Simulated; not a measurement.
**The stack of 2H-WSe2 under 2H-MoSe2, upper layer turned by 180° between two gates**

Wanted: Fermi level and gate voltage of the stack of 2H-WSe2 under 2H-MoSe2, upper layer turned by 180° as it is charged.

Main program and level: unnamed code; plane-wave DFT, LDA, built-in PAW.

## 1. The starting structure

The cell holds 6 atoms: 4 Se, 1 W and 1 Mo. Cell: a = 3.320 Å, b = 3.320 Å, c = 28.371 Å, α = 90.0°, β = 90.0°, γ = 120.0°. Regions: layer 1: 2H-WSe2, 3 atoms (2 Se and 1 W); layer 2: 2H-MoSe2, 3 atoms (2 Se and 1 Mo). Vacuum lies along c.

## 2. Relaxing the slab

The starting cell is a guess, so the in-plane lattice and the atoms are relaxed first, with the slab cut off from its images along the normal. The program lengthens the vector along the normal by itself, so c and the volume that it reports differ from the typed ones.

Contents of input.yaml:

```yaml
crystal:
  lattice:
    - [3.32, 0.0, 0.0]
    - [-1.66, 2.8752043406, 0.0]
    - [0.0, 0.0, 28.3714116075]
  atoms:
    - { symbol: Se, position: [0.3333333333, 0.6666666667, 0.3172207335] }
    - { symbol: W, position: [0.0, 0.0, 0.3831382843] }
    - { symbol: Se, position: [0.3333333333, 0.6666666667, 0.4490558352] }
    - { symbol: Se, position: [0.0, 0.0, 0.5583207545] }
    - { symbol: Mo, position: [0.3333333333, 0.6666666667, 0.6205500105] }
    - { symbol: Se, position: [0.0, 0.0, 0.6827792665] }
  periodic: [true, true, false]
kpoints:
  mp_grid: { grid: [12, 12, 1] }
hamiltonian:
  xc: lda
scf:
  occupations: { method: fermi_dirac, width: 0.05 }
  convergence: { dr2_threshold: 1.0e-09 }
relax:
  f_tol: 0.004
  max_steps: 90
  cell: {}
output:
  write_potential: true
  write_density: true
  volumetric_format: npy
```

The run is started by

```console
$ dft run input.yaml --threads 8 --pin off --max-ram 12288MiB --backend cpu --events-out ev --progress --plain --runs-dir out
```

Numbers of over 12 decimals in the logs are rounded to 6 here.

Output:

```text
Warning: crystal.periodic: the lattice vector that does not repeat stood 0.000° off the slab's normal, 28.371 Å along it as the deck builds it. The run solves the slab on a vector along the normal, 44.543 Å long, with every atom where it was (on the deck's vector they left 18.00 Å outside them, and the widest stretch free of ions among them is 3.10 Å). A fractional position that the run reports is one of the run's ce [...]
Warning: relax.cell: scf.convergence.dr2_threshold = 1e-9 eV is looser than the 1.4458026044e-10 eV advised for a relaxation that steers and ends on the stress (1e-10 eV for each atom of the cell: 6, times the square of relax.cell.stress_2d_tol = 0.05 N/m over 20.4 Å (the atoms' height at the walk's start and 5 Å past either face), 2.454e-2 GPa, over a crystal's default 0.05). What an SCF threshold leaves in a stress goes as its square root, and in the free energy as the threshold itself, and one threshold admits the most on a small cell: [figures from the program's tests cut] Set scf.convergence.dr2_threshold to 1.4458026044e-10 eV or tighter. [rest of the remark cut]
crystal.periodic: the lattice vector that does not repeat stood 0.000° off the slab's normal, 28.371 Å along it as the deck builds it. The run solves the slab on a vector along the normal, 44.543 Å long, with every atom where it was (on the deck's vector they left 18.00 Å outside them, and the widest stretch free of ions among them is 3.10 Å). A fractional position that the run reports is one of the run's cell, which [...]
Engine: dft, aarch64-unknown-linux-gnu
Pseudopotentials: kind: paw
Pseudopotential: Se, paw, valence charge 16, recommended cutoff 420 eV (normal), Se.paw
Pseudopotential: W, paw, valence charge 14, recommended cutoff 420 eV (normal), W.paw
Pseudopotential: Mo, paw, valence charge 14, recommended cutoff 420 eV (normal), Mo.paw
Functional definition: SPW92
  exchange = slater_x
  correlation = pw_c
Crystal: 6 atoms, lattice volume = 425.191 Å³
Basis set: ecut = 420 eV, 8465 PW (Γ)
Bands: 56, of which v1, the nominal top of the filled ones, is band 46 counted from 1 (45 counted from 0)
Symmetry: 6 space group operations
Space group: P3m1 (ITA 156), of the structure as read, at distance tolerance 7.5e-5 Å
k-points: 19 of 144 (time reversal used)
Non-local potential: Se, projectors of the file, l = 0: 2, l = 1: 2, l = 2: 3, l = 3: 1
Non-local potential: W, projectors of the file, l = 0: 3, l = 1: 2, l = 2: 2, l = 3: 1
Non-local potential: Mo, projectors of the file, l = 0: 3, l = 1: 2, l = 2: 2, l = 3: 1
PAW form: soft (Blöchl's): semilocal exchange-correlation on the pseudo side does not see the compensation charge
PAW frozen core: Se, regenerated for the run's functional, and the local potential with it (the file was generated under x = pbe(κ = 0.804, μ = 0.219515), c = pbe(β = 0.066725))
PAW frozen core: W, regenerated for the run's functional, and the local potential with it (the file was generated under x = pbe(κ = 0.804, μ = 0.219515), c = pbe(β = 0.066725))
PAW frozen core: Mo, regenerated for the run's functional, and the local potential with it (the file was generated under x = pbe(κ = 0.804, μ = 0.219515), c = pbe(β = 0.066725))
PAW one-centre angular grid: Se, 590 points (default); XC on 64 Gauss nodes
PAW one-centre angular grid: W, 590 points (default); XC on 64 Gauss nodes
PAW one-centre angular grid: Mo, 590 points (default); XC on 64 Gauss nodes
Initial density: superposition of atomic densities (neutral atoms: chi_scale 0, normalization atom), corrected by the library's trained network
Initial wavefunctions: pseudopotential atomic-orbital guess
Functional: x = slater, c = lda
SCF iter   1: F=—  HF=-36508.489530 eV  |F-HF|=—  |Δ(HF+E_count)|=         —  Δρ=4.24e-3  dr2=2.10e-1  ethr=1.77e-3  ⟨swp⟩=15.0  Hψ=5995  notcnv=0
preconditioner: auto → Resta (q_TF=auto, 2.114 Å⁻¹)  ε∞=2.8  [insulator: Δε(μ)=0.773 eV  Ē_g=7.981 eV  σ=0.050 eV  W_gap=1.00  n_scr=28 (ndim 8)  ℏωp=10.8 eV  f_vac=0.688  D(μ)=0.00/eV (n_scr^D=0)  ε∞_Penn≈2.8  vacuum switching on, ρ_ref=4.6e-3 e/Å³]
SCF iter   2: F=—  HF=-36508.513929 eV  |F-HF|=—  |Δ(HF+E_count)|=   2.44e-2  Δρ=4.35e-3  dr2=5.07e-1  ethr=2.28e-4  ⟨swp⟩=3.7  Hψ=2206  notcnv=0  defer=38  recentre
SCF iter   3: F=—  HF=-36508.477318 eV  |F-HF|=—  |Δ(HF+E_count)|=   3.66e-2  Δρ=2.53e-3  dr2=4.17e-2  ethr=2.28e-4  ⟨swp⟩=2.9  Hψ=1659  notcnv=0  defer=38
SCF iter   4: F=—  HF=-36508.476392 eV  |F-HF|=—  |Δ(HF+E_count)|=   9.26e-4  Δρ=1.00e-3  dr2=2.06e-2  ethr=4.54e-5  ⟨swp⟩=2.3  Hψ=1654  notcnv=0  defer=36
SCF iter   5: F=—  HF=-36508.475187 eV  |F-HF|=—  |Δ(HF+E_count)|=   1.20e-3  Δρ=2.98e-4  dr2=5.35e-4  ethr=2.24e-5  ⟨swp⟩=2.6  Hψ=1305  notcnv=0  defer=36
SCF iter   6: F=—  HF=-36508.475135 eV  |F-HF|=—  |Δ(HF+E_count)|=   5.28e-5  Δρ=1.94e-4  dr2=5.54e-4  ethr=5.81e-7  ⟨swp⟩=3.7  Hψ=2134  notcnv=0  defer=36
SCF iter   7: F=—  HF=-36508.475098 eV  |F-HF|=—  |Δ(HF+E_count)|=   3.69e-5  Δρ=9.86e-5  dr2=6.23e-5  ethr=5.81e-7  ⟨swp⟩=2.4  Hψ=1306  notcnv=0  defer=36
SCF iter   8: F=—  HF=-36508.475105 eV  |F-HF|=—  |Δ(HF+E_count)|=   7.22e-6  Δρ=3.89e-5  dr2=1.26e-5  ethr=6.77e-8  ⟨swp⟩=3.2  Hψ=1754  notcnv=0  defer=36
SCF iter   9: F=—  HF=-36508.475107 eV  |F-HF|=—  |Δ(HF+E_count)|=   2.08e-6  Δρ=2.81e-5  dr2=1.46e-5  ethr=1.37e-8  ⟨swp⟩=3.1  Hψ=1607  notcnv=0  defer=36
SCF iter  10: F=—  HF=-36508.475102 eV  |F-HF|=—  |Δ(HF+E_count)|=   5.00e-6  Δρ=1.10e-5  dr2=2.10e-6  ethr=1.37e-8  ⟨swp⟩=2.1  Hψ=1313  notcnv=0  defer=36
SCF iter  11: F=—  HF=-36508.474896 eV  |F-HF|=—  |Δ(HF+E_count)|=   2.06e-4  Δρ=4.02e-6  dr2=2.84e-7  ethr=2.28e-9  ⟨swp⟩=2.1  Hψ=1402  notcnv=0  defer=36
SCF iter  12: F=—  HF=-36508.474896 eV  |F-HF|=—  |Δ(HF+E_count)|=   6.14e-8  Δρ=8.92e-7  dr2=1.83e-8  ethr=3.08e-10  ⟨swp⟩=2.4  Hψ=1425  notcnv=0  defer=36
SCF iter  13: F=—  HF=-36508.474896 eV  |F-HF|=—  |Δ(HF+E_count)|=   3.81e-9  Δρ=9.21e-7  dr2=1.80e-8  ethr=1.98e-11  ⟨swp⟩=3.4  Hψ=1704  notcnv=0  defer=36
SCF iter  14: F=—  HF=-36508.474896 eV  |F-HF|=—  |Δ(HF+E_count)|=  5.02e-10  Δρ=2.54e-7  dr2=1.56e-9  ethr=1.96e-11  ⟨swp⟩=2.7  Hψ=1323  notcnv=0  defer=36
SCF iter  15: F=—  HF=-36508.474896 eV  |F-HF|=—  |Δ(HF+E_count)|=  7.28e-12  Δρ=2.11e-7  dr2=2.16e-9  ethr=1.09e-12  ⟨swp⟩=12.4  Hψ=7658  notcnv=0
SCF iter  16: F=-36508.474896 eV  HF=-36508.474896 eV  |F-HF|=1.24e-10  |Δ(HF+E_count)|=  2.11e-10  Δρ=1.08e-7  dr2=2.38e-10  ethr=1.09e-12  ⟨swp⟩=8.6  Hψ=6234  notcnv=0
SCF 1 converged in 16 iterations: F = -36508.474896 eV  dr2 = 2.38e-10
[...]
SCF iter  11: F=—  HF=-36509.605327 eV  |F-HF|=—  |Δ(HF+E_count)|=   2.98e-7  Δρ=2.49e-6  dr2=1.18e-7  ethr=3.52e-10  ⟨swp⟩=3.1  Hψ=2216  notcnv=0  defer=35
SCF iter  12: F=—  HF=-36509.605327 eV  |F-HF|=—  |Δ(HF+E_count)|=   8.00e-9  Δρ=7.49e-7  dr2=5.74e-9  ethr=1.28e-10  ⟨swp⟩=3.0  Hψ=2014  notcnv=0  defer=35
SCF iter  13: F=—  HF=-36509.605327 eV  |F-HF|=—  |Δ(HF+E_count)|=   1.70e-9  Δρ=3.43e-7  dr2=2.91e-9  ethr=6.24e-12  ⟨swp⟩=3.9  Hψ=1785  notcnv=0  defer=35
SCF iter  14: F=-36509.605327 eV  HF=-36509.605327 eV  |F-HF|=6.55e-10  |Δ(HF+E_count)|=  7.28e-10  Δρ=1.14e-7  dr2=1.39e-10  ethr=1.09e-12  ⟨swp⟩=11.3  Hψ=8028  notcnv=0
SCF 3 converged in 14 iterations: F = -36509.605327 eV  dr2 = 1.39e-10
relax step   3: F+E_penalty+E_count = -36509.60532700 eV  Δ(F+E_penalty+E_count) = -4.551e-2 eV  max|allowed force component| = 2.268e-1 eV/Å  Δτ_max = 0.1943 Å  P = +3.711 N/m  Ω = 398.629 Å³  energy of the carried Pulay correction = +1.481e-3 eV  fix = [c, alpha, beta]  reactions: c +0.000 N/m  (14 SCF iters, accepted)
[...]
relax step   4: F+E_penalty+E_count = -36509.62628756 eV  Δ(F+E_penalty+E_count) = -2.096e-2 eV  max|allowed force component| = 1.585e-2 eV/Å  Δτ_max = 0.0263 Å  P = -0.290 N/m  Ω = 407.651 Å³  energy of the carried Pulay correction = +9.671e-4 eV  fix = [c, alpha, beta]  reactions: c -0.000 N/m  (12 SCF iters, accepted)
[...]
relax step   5: F+E_penalty+E_count = -36509.62652656 eV  Δ(F+E_penalty+E_count) = -2.390e-4 eV  max|allowed force component| = 1.231e-2 eV/Å  Δτ_max = 0.0085 Å  P = -0.033 N/m  Ω = 406.834 Å³  energy of the carried Pulay correction = +1.013e-3 eV  fix = [c, alpha, beta]  reactions: c -0.000 N/m  (10 SCF iters, accepted)
[...]
relax step   6: F+E_penalty+E_count = -36509.62655057 eV  Δ(F+E_penalty+E_count) = -2.401e-5 eV  max|allowed force component| = 1.501e-3 eV/Å  Δτ_max = 0.0040 Å  P = -0.002 N/m  Ω = 406.807 Å³  energy of the carried Pulay correction = +1.015e-3 eV  fix = [c, alpha, beta]  reactions: c -0.000 N/m  (10 SCF iters, accepted)
Initial wavefunctions: pseudopotential atomic-orbital guess (no wavefunctions were taken with the density)
iter 1 solved again at ethr=3.45e-7 eV; its pass at ethr=3.10e-3 eV (dr2=3.17e-4 eV) is discarded
SCF iter   1: F=—  HF=-36509.625676 eV  |F-HF|=—  |Δ(HF+E_count)|=         —  Δρ=2.75e-5  dr2=4.18e-7  ethr=3.45e-7  ⟨swp⟩=6.6  Hψ=11059  notcnv=0
preconditioner: auto → Resta (q_TF=auto, 2.130 Å⁻¹)  ε∞=2.6  [insulator: Δε(μ)=1.186 eV  Ē_g=8.826 eV  σ=0.050 eV  W_gap=1.00  n_scr=30 (ndim 8)  ℏωp=11.0 eV  f_vac=0.703  D(μ)=0.00/eV (n_scr^D=0)  ε∞_Penn≈2.6  vacuum switching on, ρ_ref=5.6e-3 e/Å³]
SCF iter   2: F=—  HF=-36509.625469 eV  |F-HF|=—  |Δ(HF+E_count)|=   2.07e-4  Δρ=1.47e-5  dr2=1.83e-7  ethr=4.54e-10  ⟨swp⟩=5.5  Hψ=3456  notcnv=0
SCF iter   3: F=—  HF=-36509.625469 eV  |F-HF|=—  |Δ(HF+E_count)|=   5.55e-8  Δρ=5.83e-6  dr2=1.34e-7  ethr=1.99e-10  ⟨swp⟩=3.0  Hψ=2247  notcnv=0
SCF iter   4: F=—  HF=-36509.625469 eV  |F-HF|=—  |Δ(HF+E_count)|=   9.53e-9  Δρ=2.76e-6  dr2=4.47e-8  ethr=1.46e-10  ⟨swp⟩=3.0  Hψ=1635  notcnv=0
SCF iter   5: F=—  HF=-36509.625469 eV  |F-HF|=—  |Δ(HF+E_count)|=   3.38e-9  Δρ=8.26e-7  dr2=5.73e-9  ethr=4.86e-11  ⟨swp⟩=2.9  Hψ=1529  notcnv=0
SCF iter   6: F=-36509.625469 eV  HF=-36509.625469 eV  |F-HF|=5.24e-10  |Δ(HF+E_count)|=  7.13e-10  Δρ=2.91e-7  dr2=2.84e-10  ethr=1.09e-12  ⟨swp⟩=15.7  Hψ=9680  notcnv=0
SCF 7 converged in 6 iterations: F = -36509.625469 eV  dr2 = 2.84e-10
  Residual-converged pass: ⟨swp⟩=1.1  Hψ=1151  notcnv=0  max |occ|·‖R‖ = 7.1e-9 eV (tolerance 1.0e-8 eV)  dr2=2.84e-10  dr2_onsite=2.03e-11  max |Δocc| = 2.5e-17
relax step   7: F+E_penalty+E_count = -36509.62546870 eV  Δ(F+E_penalty+E_count) = +1.082e-3 eV  max|allowed force component| = 1.425e-3 eV/Å  Δτ_max = 0.0000 Å  P = +0.000 N/m  Ω = 406.807 Å³  fix = [c, alpha, beta]  reactions: c +0.000 N/m  stress off target by 3.42e-5 N/m on what of the cell is left free  SCF on the basis re-selected at this cell (its energy is not comparable with the rows above)  (6 SCF iters)
basis re-selected at this cell: Δ(F+E_penalty+E_count) = +1.082e-3 eV, ΔP = +0.002 N/m vs the last step (what re-selecting the basis moved, of the pressure what is left beyond the Pulay correction that the steps carried, after the strain that the cell walked since its last selection, with what the two solves' SCF thresholds leave and, on support functions, any second-order correction that the steps lacked; it is no m [...]
WARN: The output density's exchange-correlation potential varies sharply where the density is thin. Do not read a vacuum level from v_tot or v_xc, or from such a field of the output density. On a cell that repeats whose density bears no net charge and no dipole along the vacuum's axis use v_es (v_loc + v_h of the components); under efield.dipole_correction with no amplitude use v_es + v_field, which holds any externa [...]
SCF converged after 6 iterations
Free energy (F): -36509.625469 eV
Harris-Foulkes:  -36509.625469 eV  (|F-HF|=5.24e-10)
Internal energy: -36509.625468 eV  (E = F + TS)
E sigma→0 (E₀):  -36509.625468 eV
Entropy (-TS):   -0.000001 eV (-0.000 meV/atom)
Fermi energy:    -4.694079 eV
--- Per-component energies (eV) ---
  E_band       = -3298.577450
  E_kinetic    = 1376.865174
  E_local      = -606156.870974  (includes V_loc(G=0)·N_el)
  E_nonlocal   = -2200.494730
  E_hartree    = 301986.979334
  E_xc         = -865.940959
  E_vxc        = -866.889265  (∫ρ·V_xc dr)
  E_paw        = -18707.828141  (= ΣΔE_a)
  E_vpaw       = 574.856675  (= ΣTr[D̂ρ^β])
  E_aug_tail   = -0.002506  (compensation charges beyond the density's cutoff)
  E_ewald      = 288048.041916
  E_core_change = 9.625418  (= ΣΔE_core)
  E_smearing   = -0.000001  (= −TS)
  E_closure    = 0.000000  (closes the sum)
  Σ components = -36509.625469   (vs F -36509.625469, Δ=0.00e0)
--- Forces (eV/Å), atoms counted from 1 ---
  atom   1  Se     0.00000000    -0.00000000     0.00042562
  atom   2  W      0.00000000     0.00000000    -0.00024300
  atom   3  Se     0.00000000    -0.00000000    -0.00007841
  atom   4  Se     0.00000000     0.00000000     0.00158450
  atom   5  Mo     0.00000000     0.00000000     0.00050395
  atom   6  Se    -0.00000000     0.00000000    -0.00123548
  max |Σ_I F_I| component: 9.57e-4 eV/Å
--- 2D stress c σ (N/m, compression-positive) ---
        0.000034       0.000000      -0.000000
        0.000000       0.000034      -0.000000
       -0.000000      -0.000000       0.000000
  P = ½ c Tr σ = 0.0000 N/m
--- Band table (eV; the first three rows and the last of 19) ---
  k-point 0: bands = [... 42 lower, -6.5406, -6.5406, -6.0474, -5.2494, -2.5099, -2.5099, -2.2897, -2.2897, ... 6 higher]
  k-point 1: bands = [... 42 lower, -6.6009, -6.3896, -6.0346, -5.3615, -2.7867, -2.6700, -2.5188, -2.4702, ... 6 higher]
  k-point 2: bands = [... 42 lower, -6.7857, -6.4116, -6.1164, -5.7922, -3.4074, -3.1588, -2.9500, -2.7946, ... 6 higher]
  k-point 18: bands = [... 42 lower, -7.7102, -7.6937, -5.5867, -5.3709, -3.9182, -3.6321, -3.1731, -2.4200, ... 6 higher]
  the weakly bound empty levels are not read free of the cell's end (no_gap_told)
--- Relaxed structure (6 steps of the walk, 6 accepted, 1 SCFs on fresh bases) ---
  F+E_penalty+E_count = -36509.62546870 eV   max|allowed force component| = 1.425e-3 eV/Å   (the final SCF, on the basis selected at the relaxed cell)
  cell:  # Å, volume = 406.8070 Å³
    - [3.247432, 0, 0]
    - [-1.623716, 2.812358, 0]
    - [0, 0, 44.542823]
  atoms:
    - { symbol: Se, position: [0.333333, 0.666667, 0.210647] }
    - { symbol: W, position: [-5.6971715224664166e-18, -3.4728565546262374e-17, 0.248014] }
    - { symbol: Se, position: [0.333333, 0.666667, 0.285469] }
    - { symbol: Se, position: [2.240572415433435e-18, -3.790366312142232e-17, 0.354057] }
    - { symbol: Mo, position: [0.333333, 0.666667, 0.391281] }
    - { symbol: Se, position: [9.278411811805434e-18, -4.0718798879971114e-17, 0.428421] }
```

The job ended after 49 s (8 threads of Arm Neoverse V2, shared host; peak memory 1.4 GiB; 6.3 min of CPU time).

Relaxation path:

```csv
step,energy less that of the first step (eV),largest force component (eV/Å),volume (Å³)
1,0.0000,3.0838,425.19
2,-1.0849,0.4892,416.95
3,-1.1304,0.2268,398.63
4,-1.1514,0.0158,407.65
5,-1.1516,0.0123,406.83
6,-1.1517,0.0015,406.81
7*,-1.1506,0.0014,406.81
```

Relaxation steps marked * repeat the geometry before them on a plane-wave basis chosen anew for their cell, so energy and pressure can jump there.

The run keeps the 6 symmetry operations that it works with, so distortions that break them were not tested.

```csv
cell as run,before,after,change
a (Å),3.320,3.247,-2.2 %
b (Å),3.320,3.247,-2.2 %
```

The atoms that moved most (Å, along periodic axes as changes of fractional coordinates times the final cell, across vacuum about the mean position):

```csv
atom,dx,dy,dz,length
Se1,0.000,0.000,0.383,0.383
Se6,0.000,0.000,-0.288,0.288
Mo5,0.000,0.000,-0.177,0.177
W2,0.000,0.000,0.177,0.177
Se4,0.000,0.000,-0.070,0.070
Se3,0.000,0.000,-0.025,0.025
```

The relaxed structure:

```xyz
6
Lattice="3.2474 0.0000 0.0000 -1.6237 2.8124 0.0000 0.0000 0.0000 44.5428" Properties=species:S:1:pos:R:3
Se    0.0000    1.8749    9.3828
W     0.0000    0.0000   11.0472
Se    0.0000    1.8749   12.7156
Se    0.0000    0.0000   15.7707
Mo    0.0000    1.8749   17.4288
Se    0.0000    0.0000   19.0831
```

The lattice constant a goes from 3.320 to 3.247 Å.

(Continued in part 2 of 3.)

[Logs are printed without paths, hosts, clocks, repeated set-up lines and the standing remarks that a program may print on its own settings, such as how far it seeks lower states.]

[Hosts, paths, dates, database ids (printed as entryN), source tags and the programs' standing remarks are cut or masked in the printed files.]

[Maps of the electrostatic potential energy from the program leave out the sawtooth potential of an applied field or a dipole correction, so their vacuum need not be flat; planar profiles and work functions include it.]
